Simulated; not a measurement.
# Y on Ti(0001): change of the work function, part 3 of 6

How does Y on the top site change the work function of Ti(0001) as the layer fills?

Plane-wave DFT, PBE, built-in PAW (the session's first sound run).

So far, work function, upper face (eV): step 2 (the clean slab) 4.37; step 3 (37 atoms, coverage 0.111 ML, cell 3x3) 3.11.

## Step 4: The covered slab, k-mesh 6×6×1, coverage 0.25 ML

System of this step: Y/Ti(0001). The cell holds 17 atoms: 16 Ti and 1 Y. Cell: a = 5.900 Å, b = 5.900 Å, c = 28.596 Å, α = 90.0°, β = 90.0°, γ = 60.0°. Vacuum lies along c.

Another coverage, to see how the dipoles act on each other as their distance changes.

The input, input.yaml:

```yaml
crystal:
  lattice:
    - [5.9, 0.0, 0.0]
    - [2.95, 5.1095498824, 0.0]
    - [0.0, 0.0, 28.5962786787]
  atoms:
    - { symbol: Ti, position: [0.3333333333, 0.3333333333, 0.3147262656] }
    - { symbol: Ti, position: [0.0, 0.0, 0.3966355247] }
    - { symbol: Ti, position: [0.3333333333, 0.3333333333, 0.480922849] }
    - { symbol: Ti, position: [0.0, 0.0, 0.5567605092] }
    - { symbol: Ti, position: [0.3333333333, 0.8333333333, 0.3147262656] }
    - { symbol: Ti, position: [0.0, 0.5, 0.3966355247] }
    - { symbol: Ti, position: [0.3333333333, 0.8333333333, 0.480922849] }
    - { symbol: Ti, position: [0.0, 0.5, 0.5567605092] }
    - { symbol: Ti, position: [0.8333333333, 0.3333333333, 0.3147262656] }
    - { symbol: Ti, position: [0.5, 0.0, 0.3966355247] }
    - { symbol: Ti, position: [0.8333333333, 0.3333333333, 0.480922849] }
    - { symbol: Ti, position: [0.5, 0.0, 0.5567605092] }
    - { symbol: Ti, position: [0.8333333333, 0.8333333333, 0.3147262656] }
    - { symbol: Ti, position: [0.5, 0.5, 0.3966355247] }
    - { symbol: Ti, position: [0.8333333333, 0.8333333333, 0.480922849] }
    - { symbol: Ti, position: [0.5, 0.5, 0.5567605092] }
    - { symbol: "Y", position: [0.0, 0.0, 0.6852737344] }
kpoints:
  mp_grid: { grid: [6, 6, 1] }
hamiltonian:
  xc: pbe
scf:
  occupations: { method: fermi_dirac, width: 0.1 }
  convergence: { dr2_threshold: 1.0e-08 }
efield:
  axis: 3
  dipole_correction: true
  ramp_position: 0.97
  ramp_width: 0.06
relax:
  f_tol: 0.02
  max_steps: 60
  constraints: [{ sites: [0, 1, 4, 5, 8, 9, 12, 13] }]
output:
  bader: true
  dos: { projected: true, e_range: [-8, 4] }
  write_potential: true
  write_density: true
  volumetric_format: npy
  elf: true
```

Run with:

```bash
$ dft run input.yaml --threads 4 --pin off --max-ram 12288MiB --backend cpu --events-out ev --progress --plain --runs-dir out
```

Numbers of over 12 decimals in the logs are rounded to 6 here.

The log of the run:

```text
[...]
Crystal: 17 atoms, lattice volume = 862.073 Å³
Basis set: ecut = 420 eV, 16739 PW (Γ), exchange–correlation on 80×80×384 points (8 copies of the dense FFT grid, shifted against one another)
Bands: 122, of which v1, the nominal top of the filled ones, is band 102 counted from 1 (101 counted from 0)
Symmetry: 6 space group operations
[...]
k-points: 7 of 36 (time reversal used)
[...]
SCF iter   1: F=—  HF=-43834.514853 eV  |F-HF|=—  |Δ(HF+E_count)|=         —  Δρ=1.39e-2  dr2=5.87e1  ethr=1.77e-3  p=0.277 e·Å  D=5.81e-2 V/Å  ΔV_dip=-1.66 eV  dr2_dipole=4.03e1  V_vac-E_F(+/−)=2.52/4.18 eV  ⟨swp⟩=10.4  Hψ=4190  notcnv=0
[...]
SCF iter  12: F=-43834.121967 eV  HF=-43834.121967 eV  |F-HF|=3.34e-9  |Δ(HF+E_count)|=   1.96e-8  Δρ=3.63e-7  dr2=4.02e-9  ethr=4.93e-12  p=0.219 e·Å  D=4.61e-2 V/Å  ΔV_dip=-1.32 eV  dr2_dipole=7.67e-10  V_vac-E_F(+/−)=3.10/4.42 eV  ⟨swp⟩=25.7  Hψ=7214  notcnv=0
SCF 1 converged in 12 iterations: F = -43834.121967 eV  dr2 = 4.02e-9
[...]
relax step   1: F+E_penalty+E_count = -43834.12196723 eV  Δ(F+E_penalty+E_count) = +0.000e0 eV  max|allowed force component| = 1.747e0 eV/Å  Δτ_max = 0.0000 Å  (12 SCF iters, accepted)
[...]
SCF iter  11: F=-43834.555425 eV  HF=-43834.555425 eV  |F-HF|=3.69e-9  |Δ(HF+E_count)|=   5.52e-9  Δρ=4.81e-7  dr2=4.92e-9  ethr=4.93e-12  p=0.242 e·Å  D=5.08e-2 V/Å  ΔV_dip=-1.45 eV  dr2_dipole=4.61e-10  V_vac-E_F(+/−)=2.96/4.41 eV  ⟨swp⟩=13.6  Hψ=7160  notcnv=0
SCF 2 converged in 11 iterations: F = -43834.555425 eV  dr2 = 4.92e-9
relax step   2: F+E_penalty+E_count = -43834.55542526 eV  Δ(F+E_penalty+E_count) = -4.335e-1 eV  max|allowed force component| = 2.054e0 eV/Å  Δτ_max = 0.1948 Å  (11 SCF iters, accepted)
SCF iter   1: F=—  HF=-43835.037694 eV  |F-HF|=—  |Δ(HF+E_count)|=         —  Δρ=3.81e-3  dr2=7.82e-1  ethr=2.77e-3  p=0.242 e·Å  D=5.08e-2 V/Å  ΔV_dip=-1.45 eV  dr2_dipole=4.05e-4  V_vac-E_F(+/−)=2.96/4.42 eV  ⟨swp⟩=3.1  Hψ=1476  notcnv=0
[...]
SCF iter  10: F=-43835.003126 eV  HF=-43835.003126 eV  |F-HF|=1.06e-9  |Δ(HF+E_count)|=   6.83e-8  Δρ=5.93e-7  dr2=6.85e-9  ethr=4.93e-12  p=0.268 e·Å  D=5.63e-2 V/Å  ΔV_dip=-1.61 eV  dr2_dipole=1.30e-10  V_vac-E_F(+/−)=2.80/4.41 eV  ⟨swp⟩=14.6  Hψ=7617  notcnv=0
SCF 3 converged in 10 iterations: F = -43835.003126 eV  dr2 = 6.85e-9
[...]
relax step   3: F+E_penalty+E_count = -43835.00312576 eV  Δ(F+E_penalty+E_count) = -4.477e-1 eV  max|allowed force component| = 2.245e0 eV/Å  Δτ_max = 0.1920 Å  (10 SCF iters, accepted)
[... from here on, the SCF cycles and remarks between the steps are left out ...]
relax step   4: F+E_penalty+E_count = -43835.50523875 eV  Δ(F+E_penalty+E_count) = -5.021e-1 eV  max|allowed force component| = 2.201e0 eV/Å  Δτ_max = 0.1966 Å  (10 SCF iters, accepted)
relax step   5: F+E_penalty+E_count = -43835.93774629 eV  Δ(F+E_penalty+E_count) = -4.325e-1 eV  max|allowed force component| = 1.828e0 eV/Å  Δτ_max = 0.1936 Å  (10 SCF iters, accepted)
relax step   6: F+E_penalty+E_count = -43836.26957372 eV  Δ(F+E_penalty+E_count) = -3.318e-1 eV  max|allowed force component| = 1.162e0 eV/Å  Δτ_max = 0.1953 Å  (9 SCF iters, accepted)
relax step   7: F+E_penalty+E_count = -43836.48736160 eV  Δ(F+E_penalty+E_count) = -2.178e-1 eV  max|allowed force component| = 6.982e-1 eV/Å  Δτ_max = 0.2000 Å  (10 SCF iters, accepted)
relax step   8: F+E_penalty+E_count = -43836.56467174 eV  Δ(F+E_penalty+E_count) = -7.731e-2 eV  max|allowed force component| = 1.491e-1 eV/Å  Δτ_max = 0.2000 Å  (10 SCF iters, accepted)
relax step   9: F+E_penalty+E_count = -43836.56999708 eV  Δ(F+E_penalty+E_count) = -5.325e-3 eV  max|allowed force component| = 6.735e-2 eV/Å  Δτ_max = 0.0409 Å  (9 SCF iters, accepted)
relax step  10: F+E_penalty+E_count = -43836.57131029 eV  Δ(F+E_penalty+E_count) = -1.313e-3 eV  max|allowed force component| = 2.074e-2 eV/Å  Δτ_max = 0.0119 Å  (7 SCF iters, accepted)
SCF iter   1: F=—  HF=-43836.570691 eV  |F-HF|=—  |Δ(HF+E_count)|=         —  Δρ=9.06e-5  dr2=5.85e-4  ethr=1.99e-6  p=0.299 e·Å  D=6.28e-2 V/Å  ΔV_dip=-1.80 eV  dr2_dipole=1.47e-4  V_vac-E_F(+/−)=2.62/4.42 eV  ⟨swp⟩=2.0  Hψ=1158  notcnv=0
[...]
SCF iter   6: F=-43836.571348 eV  HF=-43836.571348 eV  |F-HF|=4.11e-9  |Δ(HF+E_count)|=   2.30e-8  Δρ=3.24e-7  dr2=1.17e-9  ethr=4.93e-12  p=0.300 e·Å  D=6.29e-2 V/Å  ΔV_dip=-1.80 eV  dr2_dipole=7.41e-11  V_vac-E_F(+/−)=2.62/4.42 eV  ⟨swp⟩=10.3  Hψ=5062  notcnv=0
SCF 11 converged in 6 iterations: F = -43836.571348 eV  dr2 = 1.17e-9
relax step  11: F+E_penalty+E_count = -43836.57134840 eV  Δ(F+E_penalty+E_count) = -3.811e-5 eV  max|allowed force component| = 3.908e-3 eV/Å  Δτ_max = 0.0017 Å  (6 SCF iters, accepted)
[...]
WARN: The output density's exchange-correlation potential varies sharply where the density is thin. Do not read a vacuum level from v_tot or v_xc, or from such a field of the output density. On a cell that repeats whose density bears no net charge and no dipole along the vacuum's axis use v_es (v_loc + v_h of the components); under efield.dipole_correction with no amplitude use v_es + v_field, which holds any externa [...]
SCF converged after 6 iterations
Free energy (F): -43836.571348 eV
[...]
Internal energy: -43835.618409 eV  (E = F + TS)
E sigma→0 (E₀):  -43836.094879 eV
Entropy (-TS):   -0.952939 eV (-56.055 meV/atom)
Fermi energy:    2.553349 eV
Dipole field:    D = 0.062899 V/Å  (p = 0.299657 e·Å, saw-weighted, corrected)
Work function:   Φ+ = 2.6192 eV   Φ− = 4.4178 eV
[...]
--- Forces (eV/Å), atoms counted from 1 ---
  atom   1  Ti     0.00000000    -0.00000000     0.60405507
  atom   2  Ti    -0.00000000     0.00000000    -0.84584278
  atom   3  Ti    -0.00000000    -0.00000000     0.00171592
  atom   4  Ti     0.00000000     0.00000000     0.00335638
  atom   5  Ti    -0.04444213     0.02565868     0.58230633
  atom   6  Ti     0.06668003    -0.03849773    -0.50200478
  atom   7  Ti    -0.00178111     0.00102832     0.00095513
  atom   8  Ti    -0.00020413     0.00011786    -0.00105277
  atom   9  Ti     0.00000000    -0.05131735     0.58230633
  atom  10  Ti    -0.00000000     0.07699546    -0.50200478
  atom  11  Ti    -0.00000000    -0.00205665     0.00095513
  atom  12  Ti     0.00000000    -0.00023571    -0.00105277
  atom  13  Ti     0.04444213     0.02565868     0.58230633
  atom  14  Ti    -0.06668003    -0.03849773    -0.50200478
  atom  15  Ti     0.00178111     0.00102832     0.00095513
  atom  16  Ti     0.00020413     0.00011786    -0.00105277
  atom  17  Y     -0.00000000    -0.00000000    -0.00390802
  max |Σ_I F_I| component: 1.17e-5 eV/Å
--- Band table (eV; the first three rows and the last of 7) ---
  k-point 0: bands = [... 98 lower, 2.8082, 2.8483, 2.8483, 2.9201, 3.0083, 3.0428, 3.0428, 3.2555, ... 16 higher]
  k-point 1: bands = [... 98 lower, 2.6897, 2.7263, 2.7597, 2.7690, 2.8901, 2.9831, 2.9901, 3.1122, ... 16 higher]
  k-point 2: bands = [... 98 lower, 2.4075, 2.5453, 2.5492, 2.6048, 2.6191, 2.7251, 2.7614, 2.8181, ... 16 higher]
  k-point 6: bands = [... 98 lower, 2.1928, 2.2192, 2.2498, 2.3166, 2.3368, 2.3793, 2.4826, 2.6318, ... 16 higher]
--- Relaxed structure (11 steps of the walk, 11 accepted, 0 SCFs on fresh bases) ---
  F+E_penalty+E_count = -43836.57134840 eV   max|allowed force component| = 3.908e-3 eV/Å
  atoms:
    - { symbol: Ti, position: [0.333333, 0.333333, 0.314726] }
    - { symbol: Ti, position: [0, 0, 0.396636] }
    - { symbol: Ti, position: [0.333333, 0.333333, 0.484700] }
    - { symbol: Ti, position: [-1.8196524957456105e-18, 0, 0.546616] }
    - { symbol: Ti, position: [0.333333, 0.833333, 0.314726] }
    - { symbol: Ti, position: [0.0, 0.5, 0.396636] }
    - { symbol: Ti, position: [0.347768, 0.826116, 0.478730] }
    - { symbol: Ti, position: [-0.000964938, 0.500482, 0.562849] }
    - { symbol: Ti, position: [0.833333, 0.333333, 0.314726] }
    - { symbol: Ti, position: [0.5, 0, 0.396636] }
    - { symbol: Ti, position: [0.826116, 0.347768, 0.478730] }
    - { symbol: Ti, position: [0.500482, -0.000964938, 0.562849] }
    - { symbol: Ti, position: [0.833333, 0.833333, 0.314726] }
    - { symbol: Ti, position: [0.500000, 0.5, 0.396636] }
    - { symbol: Ti, position: [0.826116, 0.826116, 0.478730] }
    - { symbol: Ti, position: [0.500482, 0.500482, 0.562849] }
    - { symbol: Y, position: [-8.661442492348754e-18, 0, 0.636985] }
--- Bader charges: 17 sites ---
  site symbol  charge [e]  shift [e] shared [e]
     0     Ti     -0.0567     0.0000    -0.0696
     1     Ti      0.0734     0.0000     0.0734
     2     Ti      0.2034     0.0000     0.2026
     3     Ti     -0.8191     0.0003    -0.8191
     4     Ti     -0.0622     0.0000    -0.0622
     5     Ti      0.0724     0.0000     0.0694
     6     Ti     -0.0808     0.0003    -0.0808
     7     Ti      0.0853     0.0000     0.0853
     8     Ti     -0.0622     0.0000    -0.0622
     9     Ti      0.0724     0.0000     0.0694
    10     Ti     -0.0808     0.0003    -0.0808
    11     Ti      0.0853     0.0000     0.0853
    12     Ti     -0.0622     0.0000    -0.0622
    13     Ti      0.0727     0.0000     0.0697
    14     Ti     -0.0805     0.0003    -0.0805
    15     Ti      0.0853     0.0000     0.0853
    16      Y      0.5772     0.0005     0.5772
  maxima off the nuclei: 1, with 0.0226 electrons
  on the straight line to a nucleus their density falls by 4.1e-5 of itself; PAW files or a low cutoff
  can make one that falls by little (a run on other files and one at a higher cutoff tell): if they did, read the shared
  charge, to which what the maxima have on the atom's side is counted
  estimated error of the sums over rays = 6.8e-4 e
```

Wall time 5.7 min (4 threads of Arm Neoverse V1, shared host); peak memory 2.6 GiB.

Relaxation path:

```tsv
step	energy less that of the first step (eV)	largest force component (eV/Å)
1	0.0000	1.7473
2	-0.4335	2.0536
3	-0.8812	2.2450
4	-1.3833	2.2006
5	-1.8158	1.8276
6	-2.1476	1.1622
7	-2.3654	0.6982
8	-2.4427	0.1491
9	-2.4480	0.0673
10	-2.4493	0.0207
11	-2.4494	0.0039
```

The run keeps the 6 symmetry operations that it works with, so distortions that break them were not tested.

The atoms that moved most (Å):

```tsv
atom	dx	dy	dz	length
Y17	0.000	0.000	-1.381	1.381
Ti4	0.000	0.000	-0.290	0.290
Ti16	0.004	0.002	0.174	0.174
Ti8	-0.004	0.002	0.174	0.174
Ti12	0.000	-0.005	0.174	0.174
Ti3	0.000	0.000	0.108	0.108
Ti11	0.000	0.074	-0.063	0.097
Ti15	-0.064	-0.037	-0.063	0.097
```

The relaxed structure:

```cif
data_structure
_symmetry_space_group_name_H-M 'P 1'
_symmetry_Int_Tables_number 1
_cell_length_a 5.9000
_cell_length_b 5.9000
_cell_length_c 28.5963
_cell_angle_alpha 90.000
_cell_angle_beta 90.000
_cell_angle_gamma 60.000
_cell_volume 862.07
loop_
_atom_site_label
_atom_site_type_symbol
_atom_site_fract_x
_atom_site_fract_y
_atom_site_fract_z
_atom_site_occupancy
Ti1 Ti 0.33333 0.33333 0.31473 1
Ti2 Ti 0.00000 0.00000 0.39664 1
Ti3 Ti 0.33333 0.33333 0.48470 1
Ti4 Ti 0.00000 0.00000 0.54662 1
Ti5 Ti 0.33333 0.83333 0.31473 1
Ti6 Ti 0.00000 0.50000 0.39664 1
Ti7 Ti 0.34777 0.82612 0.47873 1
Ti8 Ti 0.99904 0.50048 0.56285 1
Ti9 Ti 0.83333 0.33333 0.31473 1
Ti10 Ti 0.50000 0.00000 0.39664 1
Ti11 Ti 0.82612 0.34777 0.47873 1
Ti12 Ti 0.50048 0.99904 0.56285 1
Ti13 Ti 0.83333 0.83333 0.31473 1
Ti14 Ti 0.50000 0.50000 0.39664 1
Ti15 Ti 0.82612 0.82612 0.47873 1
Ti16 Ti 0.50048 0.50048 0.56285 1
Y17 Y 0.00000 0.00000 0.63699 1
```

Numbers from this step:

| Item | Value |
| --- | --- |
| energy at zero smearing | -43836.0949 eV |
| work function, upper face | 2.619 eV |
| work function, lower face | 4.418 eV |
| dipole along the normal | 0.2997 e·Å |
| step between the vacuum levels | -1.799 eV |

Running mean over 2.342 Å of the planar mean; the ramp of the sawtooth is left out. Electron's electrostatic potential energy less the Fermi level against z:

z (Å), electron's electrostatic potential energy less the Fermi level (eV) and a bar from the least value:
```
      3.5       4.42 ##############################
      4.0       4.42 ##############################
      4.5       4.41 ##############################
      5.0       4.40 ##############################
      5.5       4.36 ##############################
      6.0       4.23 ##############################
      6.5       3.88 #############################
      7.0       2.90 ##########################
      7.5       0.38 ###################
      8.0      -3.13 ##########
      8.5      -5.88 ###
      9.0      -6.73 #
      9.5      -6.70 #
     10.0      -6.59 #
     10.5      -6.56 #
     11.0      -6.58 #
     11.5      -6.58 #
     12.0      -6.46 ##
     12.5      -6.35 ##
     13.0      -6.39 ##
     13.5      -6.59 #
     14.0      -6.87 #
     14.5      -7.10 
     15.0      -7.03 
     15.5      -6.73 #
     16.0      -6.52 ##
     16.5      -6.00 ###
     17.0      -4.63 ######
     17.5      -2.82 ###########
     18.0      -1.50 ###############
     18.5      -0.99 ################
     19.0      -0.34 ##################
     19.5       0.77 #####################
     20.0       1.80 #######################
     20.5       2.30 ########################
     21.0       2.49 #########################
     21.5       2.57 #########################
     22.0       2.60 #########################
     22.5       2.61 #########################
     23.0       2.62 #########################
     23.5       2.62 #########################
     24.0       2.62 #########################
     24.5       2.62 #########################
     25.0       2.62 #########################
```

The density of states has structure finer than the step of the table below, so its rows give means over 0.25 eV, whole bins alone (the curve runs from -8 to 0.81 eV). Peaks (eV: height): -1.170: 39.7, -0.870: 46.3, -0.720: 139, -0.390: 39.4, -0.270: 36.8, 0.240: 49.5, 0.780: 46.9.

The density of states by energy, zero at the Fermi level; means over each step:

energy (eV), density of states (states/eV a cell) and a bar:
```
    -6.00          0 
    -5.75          0 
    -5.50          1 #
    -5.25          1 #
    -5.00          1 #
    -4.75          2 #
    -4.50          3 ##
    -4.25          2 ##
    -4.00          3 ##
    -3.75          4 ###
    -3.50          4 ###
    -3.25          3 ##
    -3.00          6 ####
    -2.75         10 #######
    -2.50          5 ####
    -2.25         16 ############
    -2.00         17 ############
    -1.75         21 ################
    -1.50         18 #############
    -1.25         26 ###################
    -1.00         23 #################
    -0.75         40 ##############################
    -0.50         22 ################
    -0.25         27 ####################
     0.00         30 ######################
     0.25         34 #########################
     0.50         33 #########################
```

Projected DOS per atom over height of the atomic layer and energy from the Fermi level. Layers: Ti4 Ti4 Ti4 Ti Ti3 Y from below.

Ten even steps from '0' (0.00 states/eV) to '9' (2.68 states/eV), each cell a mean:
```
976588
954463
843567
555554
655655
334655
455431
244321
111110
111110
100010
000000
000000
000000
000000
000000
000000
000000
000000
000000
000000
000000
```
Columns: height of the atomic layer (Å) from 9 to 18.2 (not evenly spaced); rows upwards: energy from the Fermi level (eV) from -7.96 to 0.745.

Valence density in the ca plane at fractional y = 0.000, with atoms of Ti and Y within 0.2 Å of it. It is the smooth field of the valence electrons, not physical close to the nuclei.

Values in units of 1e0 e/Å³, 9 rows by 16 columns, each cell a mean:
```
0.2 0.8 5.0 0.5 0.2 0.3 4.5 1.5 1.1 2.7 0.3 0.0 0.0 0.0 0.0 0.0
0.3 0.2 0.4 0.2 0.3 0.2 0.4 0.2 0.2 0.4 0.1 0.0 0.0 0.0 0.0 0.0
0.4 0.2 0.2 0.2 0.4 0.3 0.2 0.2 0.1 0.0 0.0 0.0 0.0 0.0 0.0 0.0
0.2 0.6 3.6 0.4 0.2 0.2 1.3 3.0 0.1 0.0 0.0 0.0 0.0 0.0 0.0 0.0
0.2 1.2 7.8 0.7 0.2 0.2 2.9 6.5 0.2 0.0 0.0 0.0 0.0 0.0 0.0 0.0
0.2 0.3 1.7 0.3 0.2 0.2 0.7 1.5 0.1 0.0 0.0 0.0 0.0 0.0 0.0 0.0
0.4 0.2 0.2 0.2 0.4 0.3 0.2 0.2 0.1 0.1 0.0 0.0 0.0 0.0 0.0 0.0
0.3 0.3 0.9 0.2 0.2 0.2 0.9 0.4 0.4 0.9 0.1 0.0 0.0 0.0 0.0 0.0
0.2 1.1 7.0 0.6 0.2 0.4 6.3 2.2 1.4 3.2 0.4 0.0 0.0 0.0 0.0 0.0
```
Columns run along c (16.0 Å, from fractional 0.32 to 0.88 of the cell), rows up along a (5.9 Å). Atoms in or near the plane, at fractional coordinates: Ti at (0.40, 0.00), Ti at (0.55, 0.00), Ti at (0.40, 0.50), Ti at (0.56, 0.50), Y at (0.64, 0.00).

ELF in the ca plane at fractional y = 0.000, with atoms of Ti and Y within 0.2 Å of it. It is the smooth field of the valence electrons, not physical close to the nuclei.

Ten even steps from '0' (0.00) to '9' (0.83), each cell a mean:
```
67623735623667634636512798995101110000000000
23431465213333422565222589983111110000000000
21232121233111122112355335531112110000000000
31145323453122124433467411011122110000000000
21244222342112124422234531111221100000000000
12331243123211234224311233222211000000000000
45522666424544563266651123322110000000000000
78624613624788883461372012322110000000000000
67623735624666773364571022322110000000000000
23431465223322353146631133322211000000000000
21232122233111124312213432112211000000000000
31145323452122125432356421001122100000000000
21244222343112123212466322211122110000000000
12331243223212221343243368862111110000000000
45522666413555533666412699994111110000000000
78624613623678735414511896795101110000000000
```
Columns run along c (16.0 Å, from fractional 0.32 to 0.88 of the cell), rows up along a (5.9 Å). Atoms in or near the plane, at fractional coordinates: Ti at (0.40, 0.00), Ti at (0.55, 0.00), Ti at (0.40, 0.50), Ti at (0.56, 0.50), Y at (0.64, 0.00).

Electrostatic potential energy in the ca plane at fractional y = 0.000, with atoms of Ti and Y within 0.2 Å of it. With pseudopotentials it is smooth inside the atoms' cores, unlike the true potential.

Ten even steps from '0' (-36 eV) to '9' (6 eV), each cell a mean:
```
99984000279999983000376200006899999999999999
88987322589988886323688510047899999999999999
67898767899877888777899865578999999999999999
46899988999765789999999988889999999999999999
56899888899766789988899999999999999999999999
78898545789877899864478999999999999999999999
89985101379999998620037999999999999999999999
99984000269999998400016899999999999999999999
99984000279999998510026999999999999999999999
88987322589888899742258999999999999999999999
67898767899866789877789999999999999999999999
46899988999755789999999998899999999999999999
56899888899866788888999877788999999999999999
78898545789888887545788632357899999999999999
89985101379999984101477300026899999999999999
99984000269999973000266100005899999999999999
```
Columns run along c (16.0 Å, from fractional 0.32 to 0.88 of the cell; values clipped at the 3rd and 97th percentile), rows up along a (5.9 Å). Atoms in or near the plane, at fractional coordinates: Ti at (0.40, 0.00), Ti at (0.55, 0.00), Ti at (0.40, 0.50), Ti at (0.56, 0.50), Y at (0.64, 0.00).

The relaxation took 11 steps and lowered the energy by 2.4 eV; the largest force on the free atoms ends at 0.0039 eV/Å.

By hand: a sheet of dipoles makes a step −p/(ε₀A) in the electron's potential. With e/ε₀ = 180.95 V·Å, p = 0.2997 e·Å and A = 30.15 Å², that is −180.95 × (0.2997) / 30.15 = -1.799 eV, and the two vacuum levels of the run differ by -1.799 eV.

The covered face has 2.62 eV, -1.75 eV against the clean one; the bare back face has moved by -0.01 eV, a measure of how thin the slab is.

## Step 5: Work function against coverage

This step: plane-wave DFT, PBE, built-in PAW; work function against coverage.

The runs are now put side by side.

This step gave:

| Item | Value |
| --- | --- |
| work function of the clean face | 4.373 eV |
| largest change of the work function | -1.754 eV |

Work function of the covered face against coverage:

```tsv
coverage (adsorbates/nm²)	work function of the covered face (eV)
0.00	4.37
1.47	3.11
3.32	2.62
```

The dipole per adsorbate comes from the change of the cell's dipole. Coverage, by row:

```tsv
coverage (1/nm²)	coverage (ML)	work function (eV)	change (eV)	dipole per adsorbate, positive end outwards (debye)	mean height of the added atoms over the highest substrate atom (Å)
1.474	0.1111	3.108	-1.265	2.261	2.172
3.317	0.25	2.619	-1.754	1.399	2.12
```

(Part 3 of 6 ends here.)

[Logs are printed without paths, hosts, clocks, repeated set-up lines and the standing remarks that a program may print on its own settings, such as how far it seeks lower states.]

[Hosts, paths, dates, database ids (printed as entryN), source tags and the programs' standing remarks are cut or masked in the printed files.]

[Maps of the electrostatic potential energy from the program leave out the sawtooth potential of an applied field or a dipole correction, so their vacuum need not be flat; planar profiles and work functions include it.]

[The density of states shown here was stored with 400 of the rows of the run's finer table, so its peaks can read low, often by over a quarter, or be missed, and its means over a window can be off by a tenth or more.]
